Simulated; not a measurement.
# 1T-HfO2 on NbC(111): work function and capacitance

How does 1T-HfO2 on NbC(111) act as a gate dielectric or work-function layer?

Program: an electronic-structure code. Level of theory: plane-wave DFT, PBEsol, built-in PAW, in the first sound run; inputs show where later runs differ. Results are calculated unless marked as measured.

## 1. Starting point

The cell holds 7 atoms: 4 Nb and 3 C. Cell: a = 3.240 Å, b = 3.240 Å, c = 25.590 Å, α = 90.0°, β = 90.0°, γ = 120.0°. Vacuum lies along c.

## 2. The bare metal

The metal alone, strained to the film's lattice, gives the work function from which the change is counted. The dipole correction removes the false field that a one-sided slab makes across the periodic vacuum, so each face gets a flat vacuum level of its own.

Contents of input.yaml:

```yaml
crystal:
  lattice:
    - [3.24, 0.0, 0.0]
    - [-1.62, 2.8059223083, 0.0]
    - [0.0, 0.0, 25.5904262049]
  atoms:
    - { symbol: Nb, position: [0.66666667, 0.33333333, 0.3516940253] }
    - { symbol: C, position: [0.0, 0.0, 0.4011293502] }
    - { symbol: Nb, position: [0.33333333, 0.66666667, 0.4505646751] }
    - { symbol: C, position: [0.66666667, 0.33333333, 0.5] }
    - { symbol: Nb, position: [0.0, 0.0, 0.5494353249] }
    - { symbol: C, position: [0.33333333, 0.66666667, 0.5988706498] }
    - { symbol: Nb, position: [0.66666667, 0.33333333, 0.6483059747] }
kpoints:
  mp_grid: { grid: [12, 12, 1] }
hamiltonian:
  xc: pbesol
scf:
  occupations: { method: fermi_dirac, width: 0.1 }
  convergence: { dr2_threshold: 1.0e-09 }
efield:
  axis: 3
  dipole_correction: true
  ramp_position: 0.97
  ramp_width: 0.06
relax:
  f_tol: 0.005
  max_steps: 90
  constraints: [{ sites: [0, 1, 2] }]
output:
  write_potential: true
  write_density: true
  volumetric_format: npy
```

On the command line:

```
dft run input.yaml --threads 8 --pin off --max-ram 12288MiB --backend cpu --events-out ev --progress --plain --runs-dir out
```

Numbers of over 12 decimals in the logs are rounded to 6 here.

Log:

```text
Engine: dft, aarch64-unknown-linux-gnu
Pseudopotentials: kind: paw
Pseudopotential: Nb, paw, valence charge 13, recommended cutoff 420 eV (normal), Nb.paw
Pseudopotential: C, paw, valence charge 4, recommended cutoff 420 eV (normal), C.paw
Functional definition: PBEsol
  exchange = pbesol_x
  correlation = pbesol_c
Crystal: 7 atoms, lattice volume = 232.647 Å³
Basis set: ecut = 420 eV, 4633 PW (Γ), exchange–correlation on 48×48×360 points (8 copies of the dense FFT grid, shifted against one another)
Bands: 39, of which v1, the nominal top of the filled ones, is band 32 counted from 1 (31 counted from 0)
Symmetry: 6 space group operations
k-points: 19 of 144 (time reversal used)
Non-local potential: Nb, projectors of the file, l = 0: 3, l = 1: 2, l = 2: 2, l = 3: 1
Non-local potential: C, projectors of the file, l = 0: 2, l = 1: 2, l = 2: 1
PAW form: soft (Blöchl's): semilocal exchange-correlation on the pseudo side does not see the compensation charge
PAW frozen core: Nb, regenerated for the run's functional, and the local potential with it (the file was generated under x = pbe(κ = 0.804, μ = 0.219515), c = pbe(β = 0.066725))
PAW frozen core: C, regenerated for the run's functional, and the local potential with it (the file was generated under x = pbe(κ = 0.804, μ = 0.219515), c = pbe(β = 0.066725))
PAW one-centre angular grid: Nb, 590 points (default); XC on 64 Gauss nodes
PAW one-centre angular grid: C, 110 points (default); XC on 64 Gauss nodes
Initial density: superposition of atomic densities (neutral atoms: chi_scale 0, normalization atom), corrected by the library's trained network
Initial wavefunctions: pseudopotential atomic-orbital guess
Functional: x = pbesol(κ = 0.804, μ = 0.123457), c = pbesol(β = 0.046)
SCF iter   1: F=—  HF=-18722.900229 eV  |F-HF|=—  |Δ(HF+E_count)|=         —  Δρ=5.33e-3  dr2=1.74e-1  ethr=1.77e-3  p=0.000 e·Å  D=1.17e-13 V/Å  ΔV_dip=-0.00 eV  dr2_dipole=3.48e-8  V_vac-E_F(+/−)=4.77/4.77 eV  ⟨swp⟩=7.1  Hψ=3439  notcnv=0
efield: sawtooth ramp at fractional position 0.9700 (set: `efield.ramp_position`, or a place that a band, a saddle search or an elastic batch's reference lends), width 0.0600; the density the first Hamiltonian is built on has a dipole p = 0.000 e·Å; the dipole correction subtracts the counter field D = 1.17e-13 V/Å, which shifts the + side's vacuum level by -0.00 eV against the − side's; the planar-averaged density in the ramp window peaks in size at 2.3e-5 e/Å³
preconditioner: auto → LDOS  [metal: Δε(μ)=0.044 eV  Ē_g=6.145 eV  σ=0.100 eV  W_gap=0.11  n_scr=16 (ndim 8)  ℏωp=13.8 eV  f_vac=0.539  D(μ)=3.61/eV (n_scr^D=12)  β→1.0]
SCF iter   2: F=—  HF=-18722.891739 eV  |F-HF|=—  |Δ(HF+E_count)|=   8.49e-3  Δρ=4.50e-3  dr2=2.28e-1  ethr=2.71e-4  p=0.000 e·Å  D=3.68e-5 V/Å  ΔV_dip=-0.00 eV  dr2_dipole=6.53e-7  V_vac-E_F(+/−)=4.60/4.60 eV  ⟨swp⟩=2.1  Hψ=1343  notcnv=0
SCF iter   3: F=—  HF=-18722.875073 eV  |F-HF|=—  |Δ(HF+E_count)|=   1.67e-2  Δρ=1.32e-3  dr2=1.26e-2  ethr=2.71e-4  p=0.000 e·Å  D=1.70e-5 V/Å  ΔV_dip=-0.00 eV  dr2_dipole=2.21e-11  V_vac-E_F(+/−)=4.62/4.62 eV  ⟨swp⟩=2.0  Hψ=1164  notcnv=0
SCF iter   4: F=—  HF=-18722.873931 eV  |F-HF|=—  |Δ(HF+E_count)|=   1.14e-3  Δρ=6.41e-4  dr2=1.90e-3  ethr=1.97e-5  p=0.000 e·Å  D=5.19e-6 V/Å  ΔV_dip=-0.00 eV  dr2_dipole=2.04e-8  V_vac-E_F(+/−)=4.58/4.58 eV  ⟨swp⟩=3.2  Hψ=1309  notcnv=0
SCF iter   5: F=—  HF=-18722.873613 eV  |F-HF|=—  |Δ(HF+E_count)|=   3.18e-4  Δρ=1.66e-4  dr2=1.71e-4  ethr=2.97e-6  p=0.000 e·Å  D=1.65e-6 V/Å  ΔV_dip=-0.00 eV  dr2_dipole=6.13e-9  V_vac-E_F(+/−)=4.55/4.55 eV  ⟨swp⟩=2.2  Hψ=1108  notcnv=0
SCF iter   6: F=—  HF=-18722.873619 eV  |F-HF|=—  |Δ(HF+E_count)|=   6.43e-6  Δρ=6.37e-5  dr2=1.66e-5  ethr=2.68e-7  p=0.000 e·Å  D=7.21e-8 V/Å  ΔV_dip=-0.00 eV  dr2_dipole=8.52e-11  V_vac-E_F(+/−)=4.54/4.54 eV  ⟨swp⟩=2.4  Hψ=1105  notcnv=0
SCF iter   7: F=—  HF=-18722.873621 eV  |F-HF|=—  |Δ(HF+E_count)|=   1.45e-6  Δρ=3.59e-5  dr2=7.76e-6  ethr=2.60e-8  p=-0.000 e·Å  D=-2.62e-7 V/Å  ΔV_dip=0.00 eV  dr2_dipole=4.05e-10  V_vac-E_F(+/−)=4.53/4.53 eV  ⟨swp⟩=2.5  Hψ=1274  notcnv=0
SCF iter   8: F=—  HF=-18722.873623 eV  |F-HF|=—  |Δ(HF+E_count)|=   1.94e-6  Δρ=1.50e-5  dr2=6.54e-7  ethr=1.21e-8  p=-0.000 e·Å  D=-2.00e-7 V/Å  ΔV_dip=0.00 eV  dr2_dipole=1.41e-10  V_vac-E_F(+/−)=4.53/4.53 eV  ⟨swp⟩=2.1  Hψ=1076  notcnv=0
SCF iter   9: F=—  HF=-18722.873453 eV  |F-HF|=—  |Δ(HF+E_count)|=   1.70e-4  Δρ=5.44e-6  dr2=8.30e-8  ethr=1.02e-9  p=-0.000 e·Å  D=-2.55e-8 V/Å  ΔV_dip=0.00 eV  dr2_dipole=2.09e-12  V_vac-E_F(+/−)=4.53/4.53 eV  ⟨swp⟩=2.9  Hψ=1262  notcnv=0
SCF iter  10: F=—  HF=-18722.873453 eV  |F-HF|=—  |Δ(HF+E_count)|=   1.58e-7  Δρ=1.85e-6  dr2=7.65e-9  ethr=1.30e-10  p=0.000 e·Å  D=9.58e-9 V/Å  ΔV_dip=-0.00 eV  dr2_dipole=5.11e-16  V_vac-E_F(+/−)=4.52/4.52 eV  ⟨swp⟩=2.9  Hψ=1389  notcnv=0
SCF iter  11: F=-18722.873453 eV  HF=-18722.873453 eV  |F-HF|=3.50e-9  |Δ(HF+E_count)|=   3.61e-8  Δρ=3.37e-7  dr2=2.71e-10  ethr=1.56e-12  p=0.000 e·Å  D=3.31e-9 V/Å  ΔV_dip=-0.00 eV  dr2_dipole=5.87e-13  V_vac-E_F(+/−)=4.52/4.52 eV  ⟨swp⟩=7.1  Hψ=5520  notcnv=0
SCF 1 converged in 11 iterations: F = -18722.873453 eV  dr2 = 2.71e-10
  greatest PAW one-centre occupation: 0.998 electrons in one spin orbital (limit 2), on the Nb atom at site 2 (counted from 0), in its partial waves of l = 0
relax step   1: F+E_penalty+E_count = -18722.87345306 eV  Δ(F+E_penalty+E_count) = +0.000e0 eV  max|allowed force component| = 2.351e0 eV/Å  Δτ_max = 0.0000 Å  (11 SCF iters, accepted)
Initial density: handed on by an earlier stage of this run
Initial wavefunctions: those handed on with the density
iter 1 solved again at ethr=2.90e-3 eV; its pass at ethr=3.10e-3 eV (dr2=1.85e0 eV) is discarded
SCF iter   1: F=—  HF=-18723.154857 eV  |F-HF|=—  |Δ(HF+E_count)|=         —  Δρ=1.27e-2  dr2=1.95e0  ethr=2.90e-3  p=0.000 e·Å  D=5.96e-9 V/Å  ΔV_dip=-0.00 eV  dr2_dipole=2.12e-1  V_vac-E_F(+/−)=4.65/4.65 eV  ⟨swp⟩=1.1  Hψ=2924  notcnv=0
efield: sawtooth ramp at fractional position 0.9700 (set: `efield.ramp_position`, or a place that a band, a saddle search or an elastic batch's reference lends), width 0.0600; the density the first Hamiltonian is built on has a dipole p = 0.000 e·Å; the dipole correction subtracts the counter field D = 5.96e-9 V/Å, which shifts the + side's vacuum level by -0.00 eV against the − side's; the planar-averaged density in the ramp window peaks in size at 1.1e-7 e/Å³
[...]
SCF iter  10: F=—  HF=-18723.111725 eV  |F-HF|=—  |Δ(HF+E_count)|=   4.65e-9  Δρ=6.56e-7  dr2=3.85e-9  ethr=2.97e-11  p=0.005 e·Å  D=4.14e-3 V/Å  ΔV_dip=-0.11 eV  dr2_dipole=3.73e-11  V_vac-E_F(+/−)=4.43/4.53 eV  ⟨swp⟩=2.6  Hψ=1211  notcnv=0
SCF iter  11: F=—  HF=-18723.111725 eV  |F-HF|=—  |Δ(HF+E_count)|=  1.75e-10  Δρ=3.47e-7  dr2=1.59e-9  ethr=1.56e-12  p=0.005 e·Å  D=4.14e-3 V/Å  ΔV_dip=-0.11 eV  dr2_dipole=2.88e-10  V_vac-E_F(+/−)=4.43/4.53 eV  ⟨swp⟩=9.1  Hψ=4777  notcnv=0
SCF iter  12: F=-18723.111725 eV  HF=-18723.111725 eV  |F-HF|=1.20e-10  |Δ(HF+E_count)|=  7.06e-10  Δρ=1.73e-7  dr2=1.60e-10  ethr=1.56e-12  p=0.005 e·Å  D=4.14e-3 V/Å  ΔV_dip=-0.11 eV  dr2_dipole=1.36e-11  V_vac-E_F(+/−)=4.43/4.53 eV  ⟨swp⟩=8.4  Hψ=4213  notcnv=0
SCF 3 converged in 12 iterations: F = -18723.111725 eV  dr2 = 1.60e-10
relax step   3: F+E_penalty+E_count = -18723.11172474 eV  Δ(F+E_penalty+E_count) = -9.496e-2 eV  max|allowed force component| = 3.739e-1 eV/Å  Δτ_max = 0.0592 Å  (12 SCF iters, accepted)
[...]
relax step   4: F+E_penalty+E_count = -18723.11898598 eV  Δ(F+E_penalty+E_count) = -7.261e-3 eV  max|allowed force component| = 5.204e-2 eV/Å  Δτ_max = 0.0306 Å  (10 SCF iters, accepted)
[...]
relax step   5: F+E_penalty+E_count = -18723.11911295 eV  Δ(F+E_penalty+E_count) = -1.270e-4 eV  max|allowed force component| = 1.278e-2 eV/Å  Δτ_max = 0.0071 Å  (8 SCF iters, accepted)
SCF iter   1: F=—  HF=-18723.119332 eV  |F-HF|=—  |Δ(HF+E_count)|=         —  Δρ=2.06e-4  dr2=7.12e-4  ethr=9.55e-6  p=0.006 e·Å  D=4.99e-3 V/Å  ΔV_dip=-0.13 eV  dr2_dipole=2.46e-4  V_vac-E_F(+/−)=4.42/4.55 eV  ⟨swp⟩=1.5  Hψ=1075  notcnv=0
efield: sawtooth ramp at fractional position 0.9700 (set: `efield.ramp_position`, or a place that a band, a saddle search or an elastic batch's reference lends), width 0.0600; the density the first Hamiltonian is built on has a dipole p = 0.006 e·Å; the dipole correction subtracts the counter field D = 4.99e-3 V/Å, which shifts the + side's vacuum level by -0.13 eV against the − side's; the planar-averaged density in the ramp window peaks in size at 9.8e-7 e/Å³
preconditioner: auto → LDOS  [metal: Δε(μ)=0.001 eV  Ē_g=6.195 eV  σ=0.100 eV  W_gap=0.00  n_scr=16 (ndim 8)  ℏωp=13.8 eV  f_vac=0.546  D(μ)=3.97/eV (n_scr^D=14)  β→1.0]
SCF iter   2: F=—  HF=-18723.119319 eV  |F-HF|=—  |Δ(HF+E_count)|=   1.26e-5  Δρ=1.13e-4  dr2=7.71e-5  ethr=1.11e-6  p=0.006 e·Å  D=4.94e-3 V/Å  ΔV_dip=-0.13 eV  dr2_dipole=6.69e-8  V_vac-E_F(+/−)=4.42/4.55 eV  ⟨swp⟩=2.1  Hψ=962  notcnv=0
SCF iter   3: F=—  HF=-18723.119306 eV  |F-HF|=—  |Δ(HF+E_count)|=   1.28e-5  Δρ=6.04e-5  dr2=1.50e-5  ethr=1.20e-7  p=0.006 e·Å  D=4.94e-3 V/Å  ΔV_dip=-0.13 eV  dr2_dipole=7.16e-9  V_vac-E_F(+/−)=4.42/4.55 eV  ⟨swp⟩=3.6  Hψ=1589  notcnv=0
SCF iter   4: F=—  HF=-18723.119311 eV  |F-HF|=—  |Δ(HF+E_count)|=   4.08e-6  Δρ=7.11e-6  dr2=3.43e-7  ethr=2.34e-8  p=0.006 e·Å  D=4.94e-3 V/Å  ΔV_dip=-0.13 eV  dr2_dipole=3.69e-8  V_vac-E_F(+/−)=4.42/4.55 eV  ⟨swp⟩=2.1  Hψ=1043  notcnv=0
SCF iter   5: F=—  HF=-18723.119134 eV  |F-HF|=—  |Δ(HF+E_count)|=   1.76e-4  Δρ=2.81e-6  dr2=2.83e-8  ethr=5.36e-10  p=0.006 e·Å  D=4.95e-3 V/Å  ΔV_dip=-0.13 eV  dr2_dipole=1.12e-10  V_vac-E_F(+/−)=4.42/4.55 eV  ⟨swp⟩=2.1  Hψ=1281  notcnv=0
SCF iter   6: F=—  HF=-18723.119134 eV  |F-HF|=—  |Δ(HF+E_count)|=   2.86e-8  Δρ=1.25e-6  dr2=6.07e-9  ethr=4.42e-11  p=0.006 e·Å  D=4.95e-3 V/Å  ΔV_dip=-0.13 eV  dr2_dipole=8.16e-11  V_vac-E_F(+/−)=4.42/4.55 eV  ⟨swp⟩=2.6  Hψ=1426  notcnv=0
SCF iter   7: F=-18723.119134 eV  HF=-18723.119134 eV  |F-HF|=8.37e-10  |Δ(HF+E_count)|=   7.08e-9  Δρ=4.56e-7  dr2=8.99e-10  ethr=1.56e-12  p=0.006 e·Å  D=4.96e-3 V/Å  ΔV_dip=-0.13 eV  dr2_dipole=7.32e-11  V_vac-E_F(+/−)=4.42/4.55 eV  ⟨swp⟩=7.4  Hψ=5325  notcnv=0
SCF 6 converged in 7 iterations: F = -18723.119134 eV  dr2 = 8.99e-10
relax step   6: F+E_penalty+E_count = -18723.11913433 eV  Δ(F+E_penalty+E_count) = -2.139e-5 eV  max|allowed force component| = 1.431e-3 eV/Å  Δτ_max = 0.0026 Å  (7 SCF iters, accepted)
NSCF: frozen V_eff on 19 k-points
the band table was solved once a step of the walk had ended and its energy, with any forces and stress, was formed, with the checks that follow a solve (3250 applications of the Hamiltonian). They found nothing against the state; the energy, forces and stress were not computed again (output.eigenvalues in the input reference)
WARN: The output density's exchange-correlation potential varies sharply where the density is thin. Do not read a vacuum level from v_tot or v_xc, or from such a field of the output density. On a cell that repeats whose density bears no net charge and no dipole along the vacuum's axis use v_es (v_loc + v_h of the components); under efield.dipole_correction with no amplitude use v_es + v_field, which holds any externa [...]
SCF converged after 7 iterations
Free energy (F): -18723.119134 eV
Harris-Foulkes:  -18723.119134 eV  (|F-HF|=8.37e-10)
Internal energy: -18722.986398 eV  (E = F + TS)
E sigma→0 (E₀):  -18723.052766 eV
Entropy (-TS):   -0.132736 eV (-18.962 meV/atom)
Fermi energy:    3.990604 eV
Dipole field:    D = 0.004968 V/Å  (p = 0.006387 e·Å, saw-weighted, corrected)
Work function:   Φ+ = 4.4180 eV   Φ− = 4.5452 eV
Levels:          The Fermi level and band energies are counted from a zero that moves with the ramp; work functions are not
--- Per-component energies (eV) ---
  E_band       = -1087.591536
  E_kinetic    = 1829.653387
  E_local      = -72812.521842  (includes V_loc(G=0)·N_el)
  E_nonlocal   = 559.387935
  E_hartree    = 35404.300503
  E_xc         = -837.408179
  E_vxc        = -1023.250862  (∫ρ·V_xc dr)
  E_paw        = -12352.723846  (= ΣΔE_a)
  E_vpaw       = -449.461629  (= ΣTr[D̂ρ^β])
  E_aug_tail   = 0.000045  (compensation charges beyond the density's cutoff)
  E_efield     = 0.000016  (sawtooth field / dipole correction)
  E_vefield    = 0.005156  (∫n·V_field dr)
  E_ewald      = 29485.507445
  E_core_change = 0.818137  (= ΣΔE_core)
  E_smearing   = -0.132736  (= −TS)
  E_closure    = -0.000000  (closes the sum)
  Σ components = -18723.119134   (vs F -18723.119134, Δ=0.00e0)
--- Forces (eV/Å), atoms counted from 1 ---
  atom   1  Nb     0.00000000     0.00000000     2.15694061
  atom   2  C     -0.00000000    -0.00000000    -1.42226509
  atom   3  Nb    -0.00000000    -0.00000000    -0.73301599
  atom   4  C     -0.00000000     0.00000000     0.00017532
  atom   5  Nb     0.00000000     0.00000000    -0.00143092
  atom   6  C      0.00000000     0.00000000    -0.00051687
  atom   7  Nb     0.00000000    -0.00000000     0.00014622
  max |Σ_I F_I| component: 3.33e-5 eV/Å
--- Band table (eV; the first three rows and the last of 19) ---
  k-point 0: bands = [... 28 lower, 3.0136, 3.0136, 3.2142, 3.5024, 3.6106, 4.0813, 4.0813, 4.7466, ... 3 higher]
  k-point 1: bands = [... 28 lower, 2.7779, 3.1986, 3.1997, 3.5291, 3.6964, 4.0853, 4.1085, 4.5361, ... 3 higher]
  k-point 2: bands = [... 28 lower, 2.2150, 3.1420, 3.3070, 3.6724, 3.7776, 4.2042, 4.3510, 4.6390, ... 3 higher]
  k-point 18: bands = [... 28 lower, 3.1082, 3.3387, 3.6365, 3.6446, 4.6978, 5.3957, 5.5113, 5.5327, ... 3 higher]
--- Relaxed structure (6 steps of the walk, 6 accepted, 0 SCFs on fresh bases) ---
  F+E_penalty+E_count = -18723.11913433 eV   max|allowed force component| = 1.431e-3 eV/Å
  atoms:
    - { symbol: Nb, position: [0.666667, 0.333333, 0.3516940253] }
    - { symbol: C, position: [5.2112509285377527e-17, 5.286776313154904e-17, 0.401129] }
    - { symbol: Nb, position: [0.333333, 0.666667, 0.450565] }
    - { symbol: C, position: [0.666667, 0.333333, 0.500396] }
    - { symbol: Nb, position: [5.3745364458349904e-17, 5.286776313154904e-17, 0.550553] }
    - { symbol: C, position: [0.333333, 0.666667, 0.601715] }
    - { symbol: Nb, position: [0.666667, 0.333333, 0.643091] }
```

Elapsed: 24 s, on 8 threads of Arm Neoverse N1, shared host; peak memory 0.78 GiB.

Relaxation path:

```csv
step,energy less that of the first step (eV),largest force component (eV/Å)
1,0.0000,2.3513
2,-0.1433,1.7157
3,-0.2383,0.3739
4,-0.2455,0.0520
5,-0.2457,0.0128
6,-0.2457,0.0014
```

Forces are held to the 6 operations that the run works with; a distortion that breaks them can't arise in this run.

The atoms that moved most (Å):

```csv
atom,dx,dy,dz,length
Nb7,0.000,0.000,-0.133,0.133
C6,0.000,0.000,0.073,0.073
Nb5,0.000,0.000,0.029,0.029
C4,0.000,0.000,0.010,0.010
```

Numbers from this step:

| Property | Result |
| --- | --- |
| energy at zero smearing | -18723.0528 eV |
| work function, upper face | 4.418 eV |
| work function, lower face | 4.545 eV |
| dipole along the normal | 0.006387 e·Å |
| step between the vacuum levels | -0.1271 eV |

Running mean over 2.53 and then 5.419 Å of the planar mean; the ramp of the sawtooth is left out. Table of electron's electrostatic potential energy less the Fermi level by z:

z (Å), electron's electrostatic potential energy less the Fermi level (eV) and a bar from the least value:
```
      3.0        4.5 ##############################
      3.5        4.5 ##############################
      4.0        4.5 ##############################
      4.5        4.3 ##############################
      5.0        3.9 #############################
      5.5        3.1 ###########################
      6.0        2.0 #########################
      6.5        0.6 #######################
      7.0       -0.8 ####################
      7.5       -2.3 ##################
      8.0       -3.8 ###############
      8.5       -5.3 ############
      9.0       -6.8 ##########
      9.5       -8.3 #######
     10.0       -9.6 #####
     10.5      -10.6 ###
     11.0      -11.3 ##
     11.5      -11.6 #
     12.0      -11.8 #
     12.5      -12.0 
     13.0      -12.1 
     13.5      -12.1 
     14.0      -12.0 
     14.5      -11.6 #
     15.0      -11.0 ##
     15.5       -9.9 ####
     16.0       -8.6 ######
     16.5       -7.2 #########
     17.0       -5.7 ############
     17.5       -4.1 ##############
     18.0       -2.5 #################
     18.5       -1.0 ####################
     19.0        0.6 #######################
     19.5        1.9 #########################
     20.0        3.0 ###########################
     20.5        3.8 #############################
     21.0        4.2 #############################
     21.5        4.3 ##############################
     22.0        4.4 ##############################
     22.5        4.4 ##############################
```

The relaxation took 6 steps and lowered the energy by 0.25 eV; the largest force on the free atoms ends at 0.0014 eV/Å.

The work function of the upper face is 4.42 eV.

(Continued in part 2 of 6.)

[Logs are printed without paths, hosts, clocks, repeated set-up lines and the standing remarks that a program may print on its own settings, such as how far it seeks lower states.]

[Hosts, paths, dates, database ids (printed as entryN), source tags and the programs' standing remarks are cut or masked in the printed files.]

[Maps of the electrostatic potential energy from the program leave out the sawtooth potential of an applied field or a dipole correction, so their vacuum need not be flat; planar profiles and work functions include it.]
